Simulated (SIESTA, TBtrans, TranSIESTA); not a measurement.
## Transport through 3 layers of Mo in V(110), on the host's in-plane sites

Aim: how much does the transmission of 3 layers of Mo in V(110), on the host's in-plane sites hang on the level of theory, and what does each level cost? The current runs along the third cell vector; the first and last atoms are layers of the leads.

Method: PBE, numerical atomic orbitals (DZP), PseudoDojo norm-conserving files converted to PSML; other levels are named step by step, in the first sound run; inputs show where later runs differ, in SIESTA 5.4.2, TranSIESTA 5.4.2 and TBtrans 5.4.2.

Most raw output is cut from this account.

## Step 1: The starting structure

The cell holds 16 atoms: 13 V and 3 Mo. Its edges and angles: a = 2.990 Å, b = 2.589 Å, c = 34.973 Å, α = 90.0°, β = 90.0°, γ = 54.7°. Regions: left electrode layer, 4 atoms (4 V); scattering region, 8 atoms (5 V and 3 Mo); right electrode layer, 4 atoms (4 V). The structure's axis is c.

Structure file:

```cif
data_structure
_symmetry_space_group_name_H-M 'P 1'
_symmetry_Int_Tables_number 1
_cell_length_a 2.9900
_cell_length_b 2.5894
_cell_length_c 34.9725
_cell_angle_alpha 90.000
_cell_angle_beta 90.000
_cell_angle_gamma 54.736
_cell_volume 221.08
loop_
_atom_site_label
_atom_site_type_symbol
_atom_site_fract_x
_atom_site_fract_y
_atom_site_fract_z
_atom_site_occupancy
V1 V 0.00000 0.00000 0.03023 1
V2 V 0.50000 0.00000 0.09068 1
V3 V 0.00000 0.00000 0.15114 1
V4 V 0.50000 0.00000 0.21159 1
V5 V 0.00000 0.00000 0.27205 1
V6 V 0.50000 0.00000 0.33250 1
Mo7 Mo 0.00000 0.00000 0.39841 1
Mo8 Mo 0.50000 0.00000 0.46977 1
Mo9 Mo 0.00000 0.00000 0.54114 1
V10 V 0.50000 0.00000 0.60705 1
V11 V 0.00000 0.00000 0.66750 1
V12 V 0.50000 0.00000 0.72795 1
V13 V 0.00000 0.00000 0.78841 1
V14 V 0.50000 0.00000 0.84886 1
V15 V 0.00000 0.00000 0.90932 1
V16 V 0.50000 0.00000 0.96977 1
```

## Step 2: Bulk run of the lead

The half-infinite leads enter through self-energies, which come from the Hamiltonian of one bulk principal layer. This run also gives the lead's Fermi level, to which the junction is matched.

ELEC.fdf

```
SystemLabel ELEC
NumberOfAtoms 4
NumberOfSpecies 2
%block ChemicalSpeciesLabel
  1 23 V
  2 42 Mo
%endblock ChemicalSpeciesLabel
LatticeConstant 1.0 Ang
%block LatticeVectors
  2.990000 0.000000 0.000000
  1.495000 2.114249 0.000000
  0.000000 0.000000 8.456997
%endblock LatticeVectors
AtomicCoordinatesFormat Ang
%block AtomicCoordinatesAndAtomicSpecies
  0.000000 0.000000 1.057125 1
  1.495000 0.000000 3.171374 1
  0.000000 0.000000 5.285623 1
  1.495000 0.000000 7.399872 1
%endblock AtomicCoordinatesAndAtomicSpecies
XC.Functional GGA
XC.Authors PBE
PAO.BasisSize DZP
PAO.EnergyShift 0.01 Ry
PAO.SplitNorm 0.15
Mesh.Cutoff 300 Ry
ElectronicTemperature 300 K
Spin non-polarized
MaxSCFIterations 200
SCF.MustConverge true
SCF.DM.Tolerance 0.0001
SCF.H.Tolerance 0.001 eV
SCF.Mixer.Method Pulay
SCF.Mixer.Weight 0.05
SCF.Mixer.History 10
WriteMullikenPop 1
%block kgrid.MonkhorstPack
  10 0 0 0.0
  0 10 0 0.0
  0 0 12 0.0
%endblock kgrid.MonkhorstPack
Diag.ParallelOverK true
TS.HS.Save true
TS.DE.Save true
```

Run with:

```console
OMP_NUM_THREADS=1 mpirun -n 4 siesta ELEC.fdf > dzp.lead.out
```

It took 17 s on 4 MPI ranks of Arm Neoverse V1, shared host; peak memory 0.72 GiB.

Numbers from this step:

```yaml
free_energy: -8030.8242 eV
fermi_energy: -6.685 eV
orbitals: 76
largest_coupling_past_the_next_principal_layer: 0 eV
```

SIESTA lists orbital radii in bohr. The longest on the lead's atoms, 7.34 bohr, is 3.88 Å, so two such orbitals overlap up to 7.77 Å; the nearest atoms of layers two apart are 10.68 Å apart. The projectors of the pseudopotentials let the Hamiltonian reach a little farther than the overlap.

A principal layer may touch only the next one. The stored Hamiltonian has no element past the next layer.

## Step 3: The junction at zero bias, case PBE, DZP

This step: PBE, numerical atomic orbitals (DZP), PseudoDojo norm-conserving files converted to PSML; open system by non-equilibrium Green functions (TranSIESTA 5.4.2).

Now the junction itself. A periodic cycle gives a start, then the density is found from Green functions with open boundaries, summed on a complex contour that starts below the deepest valence shell.

DEV.fdf

```
SystemLabel DEV
NumberOfAtoms 16
NumberOfSpecies 2
%block ChemicalSpeciesLabel
  1 23 V
  2 42 Mo
%endblock ChemicalSpeciesLabel
LatticeConstant 1.0 Ang
%block LatticeVectors
  2.990000 0.000000 0.000000
  1.495000 2.114249 0.000000
  0.000000 0.000000 34.972539
%endblock LatticeVectors
AtomicCoordinatesFormat Ang
%block AtomicCoordinatesAndAtomicSpecies
  0.000000 0.000000 1.057125 1
  1.495000 0.000000 3.171374 1
  0.000000 0.000000 5.285623 1
  1.495000 0.000000 7.399872 1
  0.000000 0.000000 9.514122 1
  1.495000 0.000000 11.628371 1
  0.000000 0.000000 13.933379 2
  1.495000 0.000000 16.429145 2
  0.000000 0.000000 18.924911 2
  1.495000 0.000000 21.229918 1
  0.000000 0.000000 23.344168 1
  1.495000 0.000000 25.458417 1
  0.000000 0.000000 27.572666 1
  1.495000 0.000000 29.686916 1
  0.000000 0.000000 31.801165 1
  1.495000 0.000000 33.915414 1
%endblock AtomicCoordinatesAndAtomicSpecies
XC.Functional GGA
XC.Authors PBE
PAO.BasisSize DZP
PAO.EnergyShift 0.01 Ry
PAO.SplitNorm 0.15
Mesh.Cutoff 300 Ry
ElectronicTemperature 300 K
Spin non-polarized
MaxSCFIterations 200
SCF.MustConverge true
SCF.DM.Tolerance 0.002
SCF.H.Tolerance 0.03 eV
TS.SCF.DM.Tolerance 0.0001
TS.SCF.H.Tolerance 2.205e-04 Ry
SCF.Mixer.Method Pulay
SCF.Mixer.Weight 0.05
SCF.Mixer.History 10
WriteMullikenPop 1
%block kgrid.MonkhorstPack
  10 0 0 0.0
  0 10 0 0.0
  0 0 2 0.0
%endblock kgrid.MonkhorstPack
%block TS.Elecs
  Left
  Right
%endblock TS.Elecs
%block TS.Elec.Left
  HS ELEC.TSHS
  DM-init bulk
  chemical-potential Left
  semi-inf-direction -A3
  electrode-position 1
  bulk true
  Eta 0.0001 eV
  Out-of-core true
  tbt.Out-of-core false
%endblock TS.Elec.Left
%block TS.Elec.Right
  HS ELEC.TSHS
  DM-init bulk
  chemical-potential Right
  semi-inf-direction +A3
  electrode-position end -1
  bulk true
  Eta 0.0001 eV
  Out-of-core true
  tbt.Out-of-core false
%endblock TS.Elec.Right
%block TS.ChemPots
  Left
  Right
%endblock TS.ChemPots
%block TS.ChemPot.Left
  mu V/2
  contour.eq
    begin
      C-Left
      T-Left
    end
%endblock TS.ChemPot.Left
%block TS.Contour.C-Left
  part circle
  from -90.0 eV + V/2 to -10 kT + V/2
  points 40
  method g-legendre
%endblock TS.Contour.C-Left
%block TS.Contour.T-Left
  part tail
  from prev to inf
  points 10
  method g-fermi
%endblock TS.Contour.T-Left
%block TS.ChemPot.Right
  mu -V/2
  contour.eq
    begin
      C-Right
      T-Right
    end
%endblock TS.ChemPot.Right
%block TS.Contour.C-Right
  part circle
  from -90.0 eV - V/2 to -10 kT - V/2
  points 40
  method g-legendre
%endblock TS.Contour.C-Right
%block TS.Contour.T-Right
  part tail
  from prev to inf
  points 10
  method g-fermi
%endblock TS.Contour.T-Right
TS.Elecs.Neglect.Principal true
TS.Contours.Eq.Pole 2.5 eV
%block TS.Contours.nEq
  neq
%endblock TS.Contours.nEq
%block TS.Contour.nEq.neq
  part line
  from -|V|/2 - 5 kT to |V|/2 + 5 kT
  delta 0.02 eV
  method mid-rule
%endblock TS.Contour.nEq.neq
Diag.ParallelOverK true
SaveElectrostaticPotential true
DM.UseSaveDM true
SolutionMethod transiesta
TS.Voltage 0 eV
TS.SCF.dQ.Converge false
TS.Contours.nEq.Eta 0.005 eV
```

Run with:

```console
OMP_NUM_THREADS=1 mpirun -n 4 siesta DEV.fdf > dzp.scf0.out
```

Elapsed: 8.1 min, on 4 MPI ranks; peak memory 1.1 GiB.

Numbers from this step:

```yaml
orbitals: 304
excess_charge_of_the_open_region: 7.19e-4 e
```

The open region is not held to a fixed charge; it ends 7.2e-4 electron over neutrality, which is small.

## Step 4: Transmission at zero bias, case PBE, DZP

This step: PBE, numerical atomic orbitals (DZP), PseudoDojo norm-conserving files converted to PSML; open system by non-equilibrium Green functions (TBtrans 5.4.2).

T(E) comes from the Green function of the saved Hamiltonian with both leads attached, energy by energy.

TBT.fdf

```
TS.Voltage 0 eV
%block TBT.k
  18 0 0 0.0
  0 20 0 0.0
  0 0 1 0.0
%endblock TBT.k
%block TBT.Contour.line
  from -1.02 eV to 1.02 eV
  delta 0.04 eV
  method mid-rule
%endblock TBT.Contour.line
TBT.T.Bulk true
TBT.DOS.Gf true
TBT.T.Eig 0
TBT.Elecs.Eta 0.0001 eV
%include DEV.fdf
```

Run with:

```console
OMP_NUM_THREADS=1 mpirun -n 4 tbtrans TBT.fdf > dzp.tbt0.out
```

Run time: 1.8 min. Hardware: 4 MPI ranks; peak memory 0.2 GiB.

Numbers from this step:

```yaml
transmission_at_the_fermi_level: 0.7444
open_channels_of_the_lead: 1.750
conductance: 0.7417 G₀
conductance_per_area: 9.09e14 S/m²
thermopower: 5.161 μV/K
```

One spin. Table of transmission by energy, zero at the Fermi level:

```
energy (eV)  transmission
     -1.000         0.426
     -0.960         0.453
     -0.880         0.511
     -0.840         0.519
     -0.800         0.532
     -0.720         0.559
     -0.680         0.583
     -0.640         0.578
     -0.560         0.604
     -0.520         0.604
     -0.440         0.608
     -0.400         0.624
     -0.360         0.660
     -0.280         0.730
     -0.240         0.768
     -0.200         0.799
     -0.120         0.799
     -0.080         0.788
     -0.040         0.760
      0.000         0.744
      0.040         0.721
      0.080         0.693
      0.120         0.678
      0.200         0.641
      0.240         0.631
      0.280         0.592
      0.360         0.504
      0.400         0.457
      0.440         0.436
      0.520         0.426
      0.560         0.422
      0.640         0.397
      0.680         0.399
      0.720         0.413
      0.800         0.402
      0.840         0.400
      0.880         0.390
      0.960         0.392
      1.000         0.392
```

At the mean Fermi level; k in fractions of b1, b2. Transmission by k, the first 40 of 182 rows:

```
      k1         k2    weight         t
 -0.4444  -1.45e-17  0.005556     1.701
 -0.3889   2.27e-17  0.005556     1.636
 -0.3333  -1.08e-17  0.005556     1.937
 -0.2778  -9.06e-18  0.005556   3.66e-9
 -0.2222  -7.24e-18  0.005556  0.001643
 -0.1667  -5.42e-18  0.005556    0.7066
 -0.1111  -3.62e-18  0.005556    0.1635
-0.05556  -1.81e-18  0.005556      0.17
       0          0  0.002778    0.0685
     0.5   1.63e-17  0.002778     1.723
 -0.4444       0.05  0.005556      1.72
 -0.3889       0.05  0.005556     1.721
 -0.3333       0.05  0.005556     1.989
 -0.2778       0.05  0.005556   0.02463
 -0.2222       0.05  0.005556   1.07e-9
 -0.1667       0.05  0.005556   0.03205
 -0.1111       0.05  0.005556    0.6656
-0.05556       0.05  0.005556   0.06164
       0       0.05  0.005556      0.07
 0.05556       0.05  0.005556    0.1829
  0.1111       0.05  0.005556    0.2025
  0.1667       0.05  0.005556    0.5808
  0.2222       0.05  0.005556    0.6159
  0.2778       0.05  0.005556   0.01592
  0.3333       0.05  0.005556  6.39e-10
  0.3889       0.05  0.005556     1.518
  0.4444       0.05  0.005556     1.637
     0.5       0.05  0.005556     1.701
 -0.4444        0.1  0.005556     1.751
 -0.3889        0.1  0.005556     1.901
 -0.3333        0.1  0.005556     1.162
 -0.2778        0.1  0.005556   5.96e-8
 -0.2222        0.1  0.005556  6.20e-11
 -0.1667        0.1  0.005556   2.57e-9
 -0.1111        0.1  0.005556    0.2451
-0.05556        0.1  0.005556     1.005
       0        0.1  0.005556   0.03906
 0.05556        0.1  0.005556   0.06947
  0.1111        0.1  0.005556     0.163
  0.1667        0.1  0.005556    0.4517
```

Mulliken DOS an atom, one spin over height of the atomic layer and energy from the Fermi level.

Values in states/eV, 22 rows by 8 columns, each cell a mean:
```
0.21 0.24 0.29 0.33 0.29 0.24 0.21 0.24
0.25 0.27 0.27 0.27 0.27 0.27 0.25 0.32
0.18 0.20 0.18 0.22 0.18 0.20 0.19 0.21
0.18 0.18 0.17 0.22 0.17 0.17 0.18 0.19
0.18 0.18 0.17 0.25 0.17 0.18 0.19 0.21
0.24 0.30 0.25 0.40 0.25 0.30 0.25 0.30
0.26 0.26 0.20 0.27 0.20 0.26 0.27 0.29
0.44 0.33 0.26 0.28 0.26 0.33 0.45 0.51
0.62 0.42 0.25 0.28 0.25 0.42 0.65 0.75
0.67 0.48 0.26 0.30 0.26 0.48 0.67 0.70
0.78 0.60 0.31 0.36 0.31 0.60 0.79 0.82
0.88 0.70 0.32 0.31 0.32 0.71 0.90 0.98
0.93 0.82 0.31 0.30 0.31 0.82 0.97 1.06
1.05 0.93 0.33 0.31 0.33 0.92 1.09 1.15
0.96 0.91 0.31 0.30 0.31 0.90 1.00 1.00
0.86 0.91 0.34 0.34 0.34 0.90 0.89 0.87
0.82 0.88 0.39 0.34 0.39 0.87 0.85 0.84
0.80 0.80 0.39 0.28 0.39 0.79 0.82 0.76
0.99 1.34 0.79 0.33 0.78 1.39 0.93 0.88
0.91 0.85 0.41 0.34 0.42 0.86 0.93 0.80
0.97 0.94 0.52 0.49 0.52 0.94 0.99 0.90
0.93 0.94 0.51 0.56 0.51 0.94 0.94 0.93
```
Columns: height of the atomic layer (Å) from 9.51 to 25.5 (not evenly spaced); rows upwards: energy from the Fermi level (eV) from -1 to 1.

One spin. Open channels of the lead against energy, zero at the Fermi level:

```
energy (eV)  open channels of the lead
     -1.000                       1.32
     -0.960                       1.32
     -0.880                       1.45
     -0.840                       1.44
     -0.800                       1.48
     -0.720                       1.51
     -0.680                       1.56
     -0.640                       1.56
     -0.560                       1.46
     -0.520                       1.50
     -0.440                       1.48
     -0.400                       1.53
     -0.360                       1.61
     -0.280                       1.79
     -0.240                       1.97
     -0.200                       1.99
     -0.120                       1.93
     -0.080                       1.91
     -0.040                       1.85
      0.000                       1.75
      0.040                       1.62
      0.080                       1.56
      0.120                       1.53
      0.200                       1.44
      0.240                       1.40
      0.280                       1.28
      0.360                      0.990
      0.400                      0.850
      0.440                      0.783
      0.520                      0.766
      0.560                      0.760
      0.640                      0.694
      0.680                      0.688
      0.720                      0.682
      0.800                      0.683
      0.840                      0.715
      0.880                      0.708
      0.960                      0.694
      1.000                      0.672
```

One spin; device region. The density of states, device by energy, zero at the Fermi level; read off at these points:

```
energy (eV)  density of states, device (states/eV)
     -1.000                                   6.94
     -0.920                                   6.19
     -0.880                                   5.33
     -0.840                                   7.83
     -0.800                                   4.88
     -0.720                                   5.91
     -0.680                                   9.67
     -0.640                                   5.12
     -0.600                                   4.71
     -0.520                                   5.09
     -0.440                                   5.58
     -0.360                                   5.31
     -0.320                                   5.86
     -0.240                                   6.22
     -0.160                                   5.50
     -0.120                                   5.48
     -0.040                                   4.95
      0.000                                   5.04
      0.040                                   4.58
      0.120                                   3.87
      0.160                                   3.70
      0.240                                   3.87
      0.320                                   3.14
      0.360                                   2.31
      0.440                                   1.86
      0.520                                   2.63
      0.600                                   1.52
      0.640                                   1.54
      0.720                                   1.50
      0.800                                   1.53
      0.880                                   2.71
      0.920                                   1.74
      1.000                                   2.53
```

The conductance is 0.742 G0. By hand: With G0 = 2e²/h = 77.48 µS, G = 0.742 × 77.48 µS = 57.5 µS, a resistance of 17.4 kΩ a cell. Mott's formula S = −(π²k²T/3e) d ln T/dE has the factor 7.33 µV/K × eV at 300 K; T(−0.05 eV) = 0.7674 and T(+0.05 eV) = 0.7141 give a slope of -0.719 per eV and S ≈ 5.27 µV/K, against 5.16 from the full integral. Per area that is a resistance of 0.00110 Ω µm², or 0.631 fΩ m² once the contact resistance of the lead's 1.741 channels (thermal mean) is taken off.

## Step 5: The junction at zero bias, case periodic cell

This step: PBE, numerical atomic orbitals (DZP), PseudoDojo norm-conserving files converted to PSML; periodic run of the junction (SIESTA 5.4.2).

Changed here: periodic cell. A periodic run needs no contour and no self-energies in its cycle; at zero bias it agrees with the open one where the leads screen well.

DEV.fdf: that of step 3 with these lines changed.

```diff
@@ -42,6 +42,4 @@
 SCF.MustConverge true
-SCF.DM.Tolerance 0.002
-SCF.H.Tolerance 0.03 eV
-TS.SCF.DM.Tolerance 0.0001
-TS.SCF.H.Tolerance 2.205e-04 Ry
+SCF.DM.Tolerance 0.0001
+SCF.H.Tolerance 0.001 eV
 SCF.Mixer.Method Pulay
@@ -139,5 +137,3 @@
 DM.UseSaveDM true
-SolutionMethod transiesta
-TS.Voltage 0 eV
-TS.SCF.dQ.Converge false
-TS.Contours.nEq.Eta 0.005 eV
+SolutionMethod diagon
+TS.HS.Save true
```

Run with:

```console
OMP_NUM_THREADS=1 mpirun -n 4 siesta DEV.fdf > periodic.scf0.out
```

The job ended after 3.1 min (4 MPI ranks; peak memory 1.1 GiB).

Counted from each run's Fermi level, the end layer's on-site energies lie 0.0012 eV from those of the bulk electrode, a small step on average.

## Step 6: T(E) at 0 V, case periodic cell

This step: PBE, numerical atomic orbitals (DZP), PseudoDojo norm-conserving files converted to PSML; Hamiltonian of the periodic cell between leads' self-energies (TBtrans 5.4.2).

TBT.fdf: that of step 4 with these lines changed.

```diff
@@ -1,2 +1,3 @@
 TS.Voltage 0 eV
+TBT.HS DEV.TSHS
 %block TBT.k
```

Run with:

```console
OMP_NUM_THREADS=1 mpirun -n 4 tbtrans TBT.fdf > periodic.tbt0.out
```

Wall time 1.8 min (4 MPI ranks); peak memory 0.2 GiB.

One spin. Table of transmission by energy, zero at the Fermi level:

energy (eV), transmission and a bar from the least value:
```
   -1.000      0.426 ###
   -0.960      0.453 #####
   -0.880      0.511 #########
   -0.840      0.519 #########
   -0.800      0.533 ###########
   -0.720      0.559 ############
   -0.680      0.584 ##############
   -0.640      0.578 ##############
   -0.560      0.604 ################
   -0.520      0.604 ################
   -0.440      0.608 ################
   -0.400      0.624 #################
   -0.360      0.661 ####################
   -0.280      0.730 #########################
   -0.240      0.768 ############################
   -0.200      0.798 ##############################
   -0.120      0.799 ##############################
   -0.080      0.788 #############################
   -0.040      0.760 ###########################
    0.000      0.745 ##########################
    0.040      0.722 ########################
    0.080      0.694 ######################
    0.120      0.677 #####################
    0.200      0.641 ##################
    0.240      0.631 ##################
    0.280      0.592 ###############
    0.360      0.504 ########
    0.400      0.457 #####
    0.440      0.436 ###
    0.520      0.429 ###
    0.560      0.422 ##
    0.640      0.398 #
    0.680      0.399 #
    0.720      0.413 ##
    0.800      0.402 #
    0.840      0.400 #
    0.880      0.389 
    0.960      0.392 
    1.000      0.392
```

The conductance is 0.742 G0, within 0.5 % of that of the case PBE, DZP. By hand: Mott's formula S = −(π²k²T/3e) d ln T/dE has the factor 7.33 µV/K × eV at 300 K; T(−0.05 eV) = 0.7672 and T(+0.05 eV) = 0.7147 give a slope of -0.708 per eV and S ≈ 5.19 µV/K, against 5.11 from the full integral. Per area that is a resistance of 0.00110 Ω µm², or 0.631 fΩ m² once the contact resistance of the lead's 1.741 channels (thermal mean) is taken off.

## Step 7: The junction at zero bias, case basis DZ

This step: PBE, numerical atomic orbitals (DZ), PseudoDojo norm-conserving files converted to PSML; open system by non-equilibrium Green functions (TranSIESTA 5.4.2).

Changed here: basis DZ. A smaller basis is cheaper as a rule and a larger one more complete; the conductance shows what that is worth. The electrode was run again at this level first.

DEV.fdf: that of step 5 with these lines changed.

```diff
@@ -34,3 +34,3 @@
 XC.Authors PBE
-PAO.BasisSize DZP
+PAO.BasisSize DZ
 PAO.EnergyShift 0.01 Ry
@@ -42,4 +42,6 @@
 SCF.MustConverge true
-SCF.DM.Tolerance 0.0001
-SCF.H.Tolerance 0.001 eV
+SCF.DM.Tolerance 0.002
+SCF.H.Tolerance 0.03 eV
+TS.SCF.DM.Tolerance 0.0001
+TS.SCF.H.Tolerance 2.205e-04 Ry
 SCF.Mixer.Method Pulay
@@ -137,3 +139,5 @@
 DM.UseSaveDM true
-SolutionMethod diagon
-TS.HS.Save true
+SolutionMethod transiesta
+TS.Voltage 0 eV
+TS.SCF.dQ.Converge false
+TS.Contours.nEq.Eta 0.005 eV
```

Run with:

```console
OMP_NUM_THREADS=1 mpirun -n 4 siesta DEV.fdf > dz.scf0.out
```

The job ended after 2.3 min (4 MPI ranks; peak memory 0.87 GiB).

The open region is not held to a fixed charge; it ends 2.4e-4 electron over neutrality, which is small.

(Continued in part 2 of 2.)

[Logs are printed without paths, hosts, clocks, repeated set-up lines and the standing remarks that a program may print on its own settings, such as how far it seeks lower states.]

[Hosts, paths, dates, database ids (printed as entryN), source tags and the programs' standing remarks are cut or masked in the printed files.]
